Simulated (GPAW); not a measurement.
# CaO (honeycomb monolayer): G0W0 on several meshes in GPAW

How does the mesh move the gap of CaO (honeycomb monolayer)?

Calculated with GPAW 26.7.0; LDA and many-body steps on it, plane waves.

Report form: the programs' logs are mostly left out.

## (1) The structure

The cell holds 2 atoms: 1 Ca and 1 O. Its edges and angles: a = 3.703 Å, b = 3.703 Å, c = 11.400 Å, α = 90.0°, β = 90.0°, γ = 120.0°. Vacuum lies along c.

Coordinates:

```xyz
2
Lattice="3.7032 0.0000 0.0000 -1.8516 3.2071 0.0000 0.0000 0.0000 11.4000" Properties=species:S:1:pos:R:3
Ca    0.0000    2.1381    5.6980
O     1.8516    1.0690    5.7017
```

The structure was relaxed with LDA. The runs that relaxed it are not among those shown.

## (2) Empty states on the mesh, 9×9×1 mesh, 229 bands

This step: GPAW 26.7.0; DFT, LDA, plane waves, PAW.

The sums over transitions need many empty states on a uniform mesh; this step solves for them.

run.py reads:

```python
import json
import numpy as np
from gpaw.mpi import world
from gpaw import GPAW

calc = GPAW('gs.gpw').fixed_density(kpts={'size': (9, 9, 1), 'gamma': True},
    nbands=267,
    convergence={'bands': 229},
    txt='nscf.txt')
calc.write('full.gpw', mode='all')
res = {}
kpts = calc.get_ibz_k_points()
res['kpts'] = kpts
res['eigenvalues'] = [calc.get_eigenvalues(kpt=k) for k in range(len(kpts))]
res['n_electrons'] = calc.get_number_of_electrons()

if world.rank == 0:
    with open('result.json', 'w') as f:
        json.dump(res, f, default=lambda x: x.tolist())
```

Launch:

```
$ mpirun -n 4 gpaw python run.py
```

It took 2.5 min on 4 MPI ranks of Arm Neoverse V1, shared host; peak memory 1.2 GiB; 9.8 min of CPU time.

Numbers from this step:

| Item | Value |
| --- | --- |
| gap | 2.620 eV |
| k of the valence top | 0.4444, 0.4444, 0 |
| k of the conduction bottom | 0, 0, 0 |
| least direct gap | 3.130 eV |
| k points computed | 12 |
| lowest point of the top converged band, above the valence top | 77.7019 eV |

On this mesh the gap is 2.620 eV.

## (3) 9×9×1

G0W0 replaces the xc potential by the self-energy, built once from these orbitals. Only a window of levels is corrected, while the sums run over the empty bands that the input names.

This step: G0W0 on LDA, plane waves, PAW.

run.py reads:

```python
import json
import numpy as np
from gpaw.mpi import world
from gpaw.response.g0w0 import G0W0

gw = G0W0('full.gpw',
    filename='gw',
    kpts=[0, 11],
    bands=(6, 10),
    ecut=48,
    nbands=102,
    truncation='2D',
    integrate_gamma='sphere',
    q0_correction=True,
    frequencies={'type': 'nonlinear', 'domega0': 0.15, 'omega2': 15.0},
    eta=0.1,
    nblocksmax=True)
gw.calculate()
res = {mode: {k: v for k, v in r.items() if k != 'sigma_eskwn'}
       for mode, r in gw.all_results.items()}

if world.rank == 0:
    with open('result.json', 'w') as f:
        json.dump(res, f, default=lambda x: x.tolist())
```

Launch:

```
$ mpirun -n 4 gpaw python run.py
```

Run time: 2.1 min. Hardware: 4 MPI ranks; peak memory 2 GiB.

Numbers from this step:

| Item | Value |
| --- | --- |
| G0W0 gap on the points computed | 5.027 eV |
| least direct G0W0 gap on the computed points | 5.839 eV |
| Z at the valence top | 0.7587 |
| Z at the conduction bottom | 0.8883 |
| starting gap on the mesh | 2.620 eV |
| k of the valence top | 0.4444, 0.4444, 0 |
| k of the conduction bottom | 0, 0, 0 |

The gap on the mesh goes from 2.62 eV to 5.03 eV, a correction of +2.41 eV.

## (4) Empty states on the mesh, 6×6×1 mesh, 112 bands

This step: DFT, LDA, plane waves, PAW.

run.py reads:

```python
import json
import numpy as np
from gpaw.mpi import world
from gpaw import GPAW

calc = GPAW('gs.gpw').fixed_density(kpts={'size': (6, 6, 1), 'gamma': True},
    nbands=130,
    convergence={'bands': 112},
    txt='nscf.txt')
calc.write('full.gpw', mode='all')
res = {}
kpts = calc.get_ibz_k_points()
res['kpts'] = kpts
res['eigenvalues'] = [calc.get_eigenvalues(kpt=k) for k in range(len(kpts))]
res['n_electrons'] = calc.get_number_of_electrons()

if world.rank == 0:
    with open('result.json', 'w') as f:
        json.dump(res, f, default=lambda x: x.tolist())
```

Launch:

```
$ mpirun -n 4 gpaw python run.py
```

It took 35 s on 4 MPI ranks; peak memory 0.93 GiB.

Numbers from this step:

```
gap                                                           : 2.608 eV
k of the valence top                                          : 0.5, 0.5, 0
k of the conduction bottom                                    : 0, 0, 0
least direct gap                                              : 3.130 eV
k points computed                                             : 7
lowest point of the top converged band, above the valence top : 46.96 eV
```

On this mesh the gap is 2.608 eV.

## (5) 6×6×1

This step: G0W0 on LDA, plane waves, PAW.

run.py reads:

```python
import json
import numpy as np
from gpaw.mpi import world
from gpaw.response.g0w0 import G0W0

gw = G0W0('full.gpw',
    filename='gw',
    kpts=[0, 6],
    bands=(6, 10),
    ecut=48,
    nbands=102,
    truncation='2D',
    integrate_gamma='sphere',
    q0_correction=True,
    frequencies={'type': 'nonlinear', 'domega0': 0.15, 'omega2': 15.0},
    eta=0.1,
    nblocksmax=True)
gw.calculate()
res = {mode: {k: v for k, v in r.items() if k != 'sigma_eskwn'}
       for mode, r in gw.all_results.items()}

if world.rank == 0:
    with open('result.json', 'w') as f:
        json.dump(res, f, default=lambda x: x.tolist())
```

Launch:

```
$ mpirun -n 4 gpaw python run.py
```

Wall time 38 s (4 MPI ranks); peak memory 1.2 GiB.

Numbers from this step:

```yaml
g0w0_gap_on_the_points_computed: 5.006 eV
least_direct_g0w0_gap_on_the_computed_points: 5.875 eV
z_at_the_valence_top: 0.7502
z_at_the_conduction_bottom: 0.8903
starting_gap_on_the_mesh: 2.608 eV
k_of_the_valence_top: 0.5, 0.5, 0
k_of_the_conduction_bottom: 0, 0, 0
```

Against G0W0 in GPAW (9×9×1 mesh, 102 bands, screening to 48 eV, full frequency, Hilbert transform), the gap moves by −0.021 eV.

## (6) The runs together

Times are wall times on 4 MPI ranks of Arm Neoverse V1, shared host, good to a factor of about two.

```csv
run,mesh,bands,screening cutoff (eV),DFT gap (eV),gap on the mesh (eV),direct (eV),time
9×9×1,9×9×1,102,48,2.620,5.027,5.839,2.1 min
6×6×1,6×6×1,102,48,2.608,5.006,5.875,38 s
```

## (7) What came out

| Quantity | Value |
| --- | --- |
| 9×9×1 | 5.027 eV |
| 6×6×1 | 5.006 eV |
| known limits | not at the basis limit |

6×6×1: −0.021 eV against 9×9×1, −0.012 eV of it in the start. Bands and cutoff are finite, so the gap is not at the basis limit. The miss can reach some tenths of an eV and take either sign; the mesh is an error of its own. These stock PAW sets were not made for GW. In the G0W0 runs levels were corrected at 2 k points alone, so a gap called «on the mesh» is the least over those, and an edge elsewhere would be missed.

[Paths, hosts, dates, memory and timing lines, banners, echoed tables and standing remarks are left out of the program output.]

[Logs are printed without paths, hosts, clocks, repeated set-up lines and the standing remarks that a program may print on its own settings, such as how far it seeks lower states.]

[Runs of the session that timed out or met a known fault of the program may be left out.]

[Hosts, paths, dates, database ids (printed as entryN), source tags and the programs' standing remarks are cut or masked in the printed files.]
